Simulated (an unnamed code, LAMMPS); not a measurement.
# Glassy 69SiO2-19Al2O3-6SrO-6Li2O (mol %) (106 atoms): a short ab initio trajectory, part 2 of 4

How do the atoms of glassy 69SiO2-19Al2O3-6SrO-6Li2O (mol %) (106 atoms) move, and what local order do they keep?

unnamed code; Kohn-Sham DFT, PBE, PAW (set soft_2), plane waves.

The cell: 22 Si, 12 Al, 2 Sr, 4 Li and 66 O. The quench rate of 50 K/ps is many orders above laboratory rates. The network of bonds at the start is that of the classical potential that made the cell. Sampling is at Γ alone, for a cell whose shortest periodic width is 11 Å.

So far. Step 3 (Single point at the start): The r.m.s. force component of 1.3 eV/Å sets the starting point.

### Step 4. Dynamics started at 300 K

Without a thermostat the total energy must stay constant, which tests forces and time step. The time step is 1.0 fs.

input.yaml reads:

```yaml
crystal:
  lattice:
    - [11.0396, 0.0, 0.0]
    - [0.0, 11.0396, 0.0]
    - [0.0, 0.0, 11.0396]
  atoms:
    [... the 106 atom lines of step 3 ...]
kpoints:
  mp_grid: { grid: [1, 1, 1] }
hamiltonian:
  xc: pbe
scf:
  occupations: { method: fermi_dirac, width: 0.025 }
output:
  forces: true
md:
  timestep: 1.0
  n_steps: 320
  ensemble: nve
  temperature: 300
  initial_velocities: maxwell_boltzmann
  seed: 1919
```

The run is started by

```console
dft run input.yaml --threads 4 --pin off --max-ram 8192MiB --backend cpu --events-out ev --progress --plain --runs-dir out
```

Numbers of over 12 decimals in the logs are rounded to 6 here.

Output:

```text
Warning: md: disabling space-group detection — thermal motion breaks the input geometry's symmetry, so no spatial operation reduces the k-mesh or symmetrises the density; time reversal is kept, so that k and −k are solved as one point where they differ and the mesh holds both, and exact exchange and, on two spinor components, a DFT+U term hold to it where the run has them: [...]
[...]
Crystal: 106 atoms, lattice volume = 1345.427 Å³
Basis set: ecut = 420 eV, 26193 PW (Γ), exchange–correlation on 150×150×150 points (8 copies of the dense FFT grid, shifted against one another)
Bands: 382, of which v1, the nominal top of the filled ones, is band 276 counted from 1 (275 counted from 0)
Symmetry: 1 space group operations
k-points: 1
[...]
SCF iter   1: F=—  HF=-65914.973005 eV  |F-HF|=—  |Δ(HF+E_count)|=         —  Δρ=2.12e-3  dr2=6.53e-2  ethr=1.77e-3  ⟨swp⟩=7.0  Hψ=1878  notcnv=0  defer=59
[...]
SCF iter   9: F=-65914.996591 eV  HF=-65914.996591 eV  |F-HF|=2.15e-8  |Δ(HF+E_count)|=   3.46e-8  Δρ=1.34e-6  dr2=2.75e-8  ethr=1.81e-11  ⟨swp⟩=2.0  Hψ=1213  notcnv=0
SCF 1 converged in 9 iterations: F = -65914.996591 eV  dr2 = 2.75e-8
[...]
md step     0: t =     0.00 fs  T =   300.0 K  F+E_penalty+E_count = -65914.99659056 eV  E_kin = 4.071690 eV  conserved = -65910.92490059 eV  (9 SCF iters)
[... from here on, the SCF cycles and remarks between the steps are left out ...]
md step     1: t =     1.00 fs  T =   313.5 K  F+E_penalty+E_count = -65915.18150833 eV  E_kin = 4.255105 eV  conserved = -65910.92640292 eV  (8 SCF iters)
md step     2: t =     2.00 fs  T =   336.4 K  F+E_penalty+E_count = -65915.49430071 eV  E_kin = 4.565553 eV  conserved = -65910.92874765 eV  (8 SCF iters)
md step     3: t =     3.00 fs  T =   365.9 K  F+E_penalty+E_count = -65915.89757544 eV  E_kin = 4.966042 eV  conserved = -65910.93153347 eV  (8 SCF iters)
md step     4: t =     4.00 fs  T =   398.8 K  F+E_penalty+E_count = -65916.34667404 eV  E_kin = 5.412361 eV  conserved = -65910.93431306 eV  (8 SCF iters)
md step     5: t =     5.00 fs  T =   431.8 K  F+E_penalty+E_count = -65916.79674840 eV  E_kin = 5.860077 eV  conserved = -65910.93667135 eV  (4 SCF iters)
md step     6: t =     6.00 fs  T =   462.0 K  F+E_penalty+E_count = -65917.20918156 eV  E_kin = 6.270862 eV  conserved = -65910.93831965 eV  (4 SCF iters)
md step     7: t =     7.00 fs  T =   487.5 K  F+E_penalty+E_count = -65917.55611988 eV  E_kin = 6.616971 eV  conserved = -65910.93914899 eV  (3 SCF iters)
md step     8: t =     8.00 fs  T =   507.2 K  F+E_penalty+E_count = -65917.82242577 eV  E_kin = 6.883215 eV  conserved = -65910.93921106 eV  (3 SCF iters)
md step     9: t =     9.00 fs  T =   520.6 K  F+E_penalty+E_count = -65918.00508266 eV  E_kin = 7.066410 eV  conserved = -65910.93867288 eV  (3 SCF iters)
md step    10: t =    10.00 fs  T =   528.5 K  F+E_penalty+E_count = -65918.11070766 eV  E_kin = 7.172948 eV  conserved = -65910.93776008 eV  (8 SCF iters)
md step    11: t =    11.00 fs  T =   531.6 K  F+E_penalty+E_count = -65918.15213451 eV  E_kin = 7.215441 eV  conserved = -65910.93669344 eV  (4 SCF iters)
md step    12: t =    12.00 fs  T =   531.2 K  F+E_penalty+E_count = -65918.14498218 eV  E_kin = 7.209334 eV  conserved = -65910.93564806 eV  (4 SCF iters)
md step    13: t =    13.00 fs  T =   528.3 K  F+E_penalty+E_count = -65918.10481347 eV  E_kin = 7.170071 eV  conserved = -65910.93474290 eV  (4 SCF iters)
md step    14: t =    14.00 fs  T =   523.9 K  F+E_penalty+E_count = -65918.04515165 eV  E_kin = 7.111109 eV  conserved = -65910.93404293 eV  (4 SCF iters)
md step    15: t =    15.00 fs  T =   518.9 K  F+E_penalty+E_count = -65917.97636976 eV  E_kin = 7.042799 eV  conserved = -65910.93357042 eV  (3 SCF iters)
md step    16: t =    16.00 fs  T =   513.7 K  F+E_penalty+E_count = -65917.90531754 eV  E_kin = 6.972010 eV  conserved = -65910.93330729 eV  (4 SCF iters)
md step    17: t =    17.00 fs  T =   508.6 K  F+E_penalty+E_count = -65917.83551696 eV  E_kin = 6.902305 eV  conserved = -65910.93321204 eV  (3 SCF iters)
md step    18: t =    18.00 fs  T =   503.6 K  F+E_penalty+E_count = -65917.76776873 eV  E_kin = 6.834534 eV  conserved = -65910.93323492 eV  (3 SCF iters)
md step    19: t =    19.00 fs  T =   498.6 K  F+E_penalty+E_count = -65917.70102056 eV  E_kin = 6.767705 eV  conserved = -65910.93331580 eV  (3 SCF iters)
md step    20: t =    20.00 fs  T =   493.6 K  F+E_penalty+E_count = -65917.63335308 eV  E_kin = 6.699961 eV  conserved = -65910.93339217 eV  (8 SCF iters)
md step    21: t =    21.00 fs  T =   488.5 K  F+E_penalty+E_count = -65917.56293223 eV  E_kin = 6.629518 eV  conserved = -65910.93341452 eV  (4 SCF iters)
md step    22: t =    22.00 fs  T =   483.0 K  F+E_penalty+E_count = -65917.48875375 eV  E_kin = 6.555393 eV  conserved = -65910.93336037 eV  (4 SCF iters)
md step    23: t =    23.00 fs  T =   477.3 K  F+E_penalty+E_count = -65917.41103248 eV  E_kin = 6.477797 eV  conserved = -65910.93323566 eV  (4 SCF iters)
[...]
md step   313: t =   313.00 fs  T =   488.9 K  F+E_penalty+E_count = -65917.57075526 eV  E_kin = 6.635456 eV  conserved = -65910.93529918 eV  (4 SCF iters)
md step   314: t =   314.00 fs  T =   488.0 K  F+E_penalty+E_count = -65917.55803216 eV  E_kin = 6.622793 eV  conserved = -65910.93523886 eV  (3 SCF iters)
md step   315: t =   315.00 fs  T =   485.1 K  F+E_penalty+E_count = -65917.51941967 eV  E_kin = 6.584500 eV  conserved = -65910.93491917 eV  (4 SCF iters)
md step   316: t =   316.00 fs  T =   480.8 K  F+E_penalty+E_count = -65917.45978155 eV  E_kin = 6.525369 eV  conserved = -65910.93441234 eV  (3 SCF iters)
md step   317: t =   317.00 fs  T =   475.5 K  F+E_penalty+E_count = -65917.38696109 eV  E_kin = 6.453135 eV  conserved = -65910.93382563 eV  (3 SCF iters)
md step   318: t =   318.00 fs  T =   469.8 K  F+E_penalty+E_count = -65917.31016955 eV  E_kin = 6.376896 eV  conserved = -65910.93327382 eV  (3 SCF iters)
md step   319: t =   319.00 fs  T =   464.6 K  F+E_penalty+E_count = -65917.23819187 eV  E_kin = 6.305334 eV  conserved = -65910.93285798 eV  (4 SCF iters)
md step   320: t =   320.00 fs  T =   460.1 K  F+E_penalty+E_count = -65917.17772413 eV  E_kin = 6.245071 eV  conserved = -65910.93265344 eV  (8 SCF iters)
SCF converged after 8 iterations
Free energy (F): -65917.177724 eV
[...]
Internal energy: -65917.177724 eV  (E = F + TS)
E sigma→0 (E₀):  -65917.177724 eV
Fermi energy:    5.756388 eV
[...]
--- Forces (eV/Å), atoms counted from 1 ---
  atom   1  Si    -1.62545811    -0.11474745    -0.58681191
  atom   2  Si     0.10318654    -1.86732070    -2.71857768
  atom   3  Si     1.86290893     1.74169515     1.88054807
  atom   4  Si    -0.40752378     1.62644012    -0.15919323
  atom   5  Si     2.01469356     2.29296948     1.12734194
  atom   6  Si    -0.29569070    -1.30836964    -0.99956667
  atom   7  Si    -1.58282876    -0.47595973    -0.47344843
  atom   8  Si    -1.53429435    -1.97477056    -0.82305164
  atom   9  Si     0.58240789    -1.13232580     0.29024186
  atom  10  Si    -1.09618728    -1.69098685    -0.00639242
  atom  11  Si     1.72173803    -1.31938174    -1.77676270
  atom  12  Si     0.93985564     1.36536180    -1.41517006
  atom  13  Si     2.11953215     0.15276353    -1.13724893
  atom  14  Si     0.98708610     1.77484609     2.01247995
[...]
atom 105  O      0.38267038    -1.29510150    -1.41285141
  atom 106  O     -0.14380946     1.28912077     1.18043343
  max |Σ_I F_I| component: 1.98e-4 eV/Å
--- MD trajectory: 320 steps, t = 0.0 → 320.0 fs ---
  final state: T = 460.1 K   F+E_penalty+E_count = -65917.17772413 eV   E_kin = 6.245071 eV
  conserved energy: peak-to-peak 1.431e-2 eV (1.350e-4 eV/atom) over 320.0 fs
```

Run time: 32 min. Hardware: 4 threads of Arm Neoverse V2, shared host; peak memory 1.9 GiB.

The program notes that it switched symmetry off.

The trajectory, sampled:

```csv
time (fs),T (K),potential (meV/atom),conserved (meV/atom)
0.0,300,0.0,0.00
21.0,488,-24.2,-0.08
43.0,448,-19.0,-0.07
64.0,466,-21.4,-0.08
85.0,440,-18.0,-0.07
107.0,440,-18.0,-0.06
128.0,487,-24.1,-0.10
149.0,409,-14.0,-0.06
171.0,493,-24.8,-0.09
192.0,467,-21.4,-0.09
213.0,471,-22.0,-0.09
235.0,471,-21.9,-0.08
256.0,493,-24.8,-0.07
277.0,462,-20.9,-0.08
299.0,465,-21.3,-0.08
320.0,460,-20.6,-0.07
```

Mean square displacement from the first frame to the last: Si 0.046 Å², Al 0.046 Å², Sr 0.11 Å², Li 0.17 Å², O 0.100 Å².

The mean square displacement by time lag:

```csv
time lag (fs),Al (Å²),Li (Å²),O (Å²),Si (Å²),Sr (Å²)
1.0,4.4e-5,1.2e-4,7.3e-5,4.4e-5,4.2e-6
14.0,0.00740,0.0221,0.0119,0.00696,8.3e-4
20.0,0.0131,0.0405,0.0205,0.0114,0.00168
34.0,0.0247,0.0820,0.0391,0.0183,0.00473
47.0,0.0318,0.110,0.0546,0.0229,0.00874
60.0,0.0373,0.134,0.0657,0.0268,0.0136
67.0,0.0401,0.147,0.0709,0.0287,0.0165
80.0,0.0440,0.168,0.0815,0.0331,0.0222
93.0,0.0464,0.181,0.0911,0.0375,0.0281
100.0,0.0475,0.188,0.0956,0.0396,0.0314
113.0,0.0499,0.203,0.103,0.0432,0.0374
126.0,0.0529,0.218,0.107,0.0450,0.0434
140.0,0.0565,0.226,0.109,0.0459,0.0498
146.0,0.0581,0.227,0.110,0.0462,0.0525
160.0,0.0599,0.236,0.111,0.0466,0.0589
```

Over the second half of 320 fs the temperature averages 474 K with swings of 23 K r.m.s. The conserved energy stays within 0.14 meV/atom, peak to peak. From first frame to last Li has the largest mean square displacement, 0.17 Å² at the end; the farthest move is 0.61 Å. The mean temperature of 474 K lies well off the 300 K of the input: without a thermostat, the energy that the start releases heats the cell. The count of bonds goes from 163 in the first frame to 166 in the last, by one set of cutoffs: 1 pairs passed out of them and 4 came within. The run spans 0.32 ps, too short for its means to be equilibrium values.

### Step 5. Local order late in the run

The g(r) is a mean over the second half; what follows it is taken at the last frame.

Bonds before and after, by the cutoffs listed below:

```csv
pair,bonds before,bonds after,mean before (Å),mean after (Å),spread before (Å),spread after (Å)
O-Si,88,88,1.612,1.641,0.049,0.051
O-Al,50,50,1.789,1.814,0.112,0.108
O-Li,16,17,2.164,2.093,0.183,0.215
O-Sr,9,11,2.711,2.602,0.139,0.170
```

Density 2.72 g/cm³, 12.69 Å³ an atom.

Mean of 14 frames. g(r), total and by pair (bins of 0.2 Å):

```csv
r (Å),total,O-O,O-Si,O-Al,O-Li,O-Sr,Si-Si
1.50,0.59,0.00,2.29,0.00,0.00,0.00,0.00
1.70,3.38,0.00,9.61,6.26,0.24,0.00,0.00
1.90,0.71,0.00,0.15,3.69,3.33,0.00,0.00
2.10,0.19,0.00,0.00,0.44,2.64,0.00,0.00
2.30,0.11,0.07,0.00,0.05,1.24,0.67,0.00
2.50,0.67,1.43,0.00,0.02,0.75,2.58,0.00
2.70,1.61,3.69,0.10,0.11,0.42,2.05,0.20
2.90,1.12,1.91,0.25,0.26,0.39,1.01,1.92
3.10,1.04,0.96,0.47,0.55,0.55,0.99,3.14
3.30,0.85,0.65,0.65,0.85,0.63,0.95,0.69
3.50,0.79,0.58,1.07,1.08,0.83,0.14,0.00
3.70,0.87,0.52,1.36,1.11,1.32,0.48,0.18
3.90,1.01,0.69,1.56,1.10,1.60,0.93,0.47
4.10,1.21,0.72,1.84,1.65,1.60,1.00,1.16
4.30,1.20,0.79,1.60,1.85,1.12,0.98,1.19
4.50,1.05,0.99,0.92,1.44,1.26,1.17,1.45
4.70,1.04,1.23,0.76,0.80,1.10,1.78,1.79
4.90,1.04,1.38,0.76,0.59,0.69,1.69,0.93
5.10,1.06,1.44,0.70,0.58,0.76,1.31,1.11
5.30,0.94,1.21,0.73,0.77,0.54,0.52,1.10
```

Bonds by pair of elements; cutoffs follow the first minimum of g(r), held within bounds set by covalent radii, and pairs that aren't listed don't count as bonded:

```csv
pair A-B,cutoff (Å),bonds,mean length (Å),spread (Å),shortest (Å),B about A,A about B
O-Si,2.16,88,1.64,0.051,1.54,1.33,4
O-Al,2.48,50,1.81,0.108,1.66,0.758,4.17
O-Li,2.58,17,2.09,0.215,1.82,0.258,4.25
O-Sr,3.05,11,2.60,0.17,2.39,0.167,5.5
```

How many atoms have how many bonded neighbours:

```csv
element,mean,2,3,4,5,6
Al,4.17,0,0,10,2,0
Li,4.25,0,1,2,0,1
O,2.52,32,34,0,0,0
Si,4,0,0,22,0,0
Sr,5.5,0,0,0,1,1
```

Bond angles, per cent of each kind in bins of 5°:

```csv
angle (°),O-Si-O,O-Al-O,Al-O-Si,O-Li-O,Si-O-Si
65–70,0.0,0.0,0.0,6.7,0.0
70–75,0.0,1.2,0.0,3.3,0.0
75–80,0.0,2.5,0.0,13.3,0.0
80–85,0.0,3.8,0.0,16.7,0.0
85–90,0.0,1.2,0.0,0.0,0.0
90–95,1.5,8.8,0.0,6.7,0.0
95–100,6.8,8.8,0.0,3.3,0.0
100–105,17.4,15.0,0.0,6.7,0.0
105–110,28.0,15.0,0.0,6.7,0.0
110–115,23.5,16.3,6.8,3.3,4.0
115–120,16.7,8.8,18.2,6.7,4.0
120–125,3.8,8.8,6.8,0.0,8.0
125–130,1.5,2.5,18.2,0.0,20.0
130–135,0.8,3.8,11.4,0.0,12.0
135–140,0.0,1.2,9.1,0.0,0.0
140–145,0.0,0.0,13.6,3.3,28.0
145–150,0.0,0.0,4.5,6.7,0.0
150–155,0.0,0.0,4.5,6.7,4.0
155–160,0.0,0.0,2.3,3.3,8.0
160–165,0.0,1.2,2.3,0.0,8.0
165–170,0.0,1.2,0.0,0.0,0.0
170–175,0.0,0.0,2.3,3.3,4.0
175–180,0.0,0.0,0.0,3.3,0.0
```

Bond angles (no mean is given where the spread exceeds 20°):

```csv
angle,count,mean (°),spread (°)
O-Si-O,132,109,7
O-Al-O,80,108,16.2
Al-O-Si,44,132,13.9
O-Li-O,30,-,-
Si-O-Si,25,140,15
```

Oxygen atoms by the number of network formers (Si, P, Ge, B, Al, As, Ga) bound to them:

```csv
network formers bound to O,O atoms,per cent
0,0,0
1,1,1.5
2,58,87.9
3,7,10.6
```

Network units: each former by its oxygen neighbours and how many of them bridge to another former:

```csv
former,O neighbours,bridging O,atoms
Si,4,3,1
Si,4,4,21
Al,4,4,10
Al,5,5,2
```

Bond length by coordination (bonds to H left out):

```csv
element,coordination,atoms,mean bond length (Å)
Al,4,10,1.78
Al,5,2,1.93
Li,3,1,1.96
Li,4,2,2.06
Li,6,1,2.21
O,2,32,1.66
O,3,34,1.89
Sr,5,1,2.63
Sr,6,1,2.58
```

Rings of the network by King's shortest-path rule, up to 12 atoms, one path for each pair of neighbours; H, halogens, alkali and alkaline-earth atoms are left out, and the last column divides by all other atoms, bonded or not:

```csv
ring size (atoms),rings,per network atom
4,1,0.01
6,5,0.05
8,8,0.08
10,20,0.2
12,30,0.3
```

First main peaks of g(r), for some of the pairs, lie near 2.7 Å (O-O), 1.6 Å (O-Si), 1.8 Å (O-Al), 1.9 Å (O-Li), 2.6 Å (O-Sr) and 3.1 Å (Si-Si). By these cutoffs 83 % of Al atoms have 4, 50 % of Li atoms have 4, 52 % of O atoms have 3 and all Si atoms have 4 bonded neighbours. The O-Si-O angle averages 109° with a spread of 7°. 88 % of the oxygens bridge two formers (Si and Al) and 2 % are non-bridging; 11 % join three. The commonest Si unit has 4 oxygens, 4 of them shared with other formers (21 of 22 atoms). Rings of 12 atoms are the most common (47 % of those counted); sizes run from 4 to 12, where the search stops.

[end of part 2 of 4]

[Logs are printed without paths, hosts, clocks, repeated set-up lines and the standing remarks that a program may print on its own settings, such as how far it seeks lower states.]

[Hosts, paths, dates, database ids (printed as entryN), source tags and the programs' standing remarks are cut or masked in the printed files.]
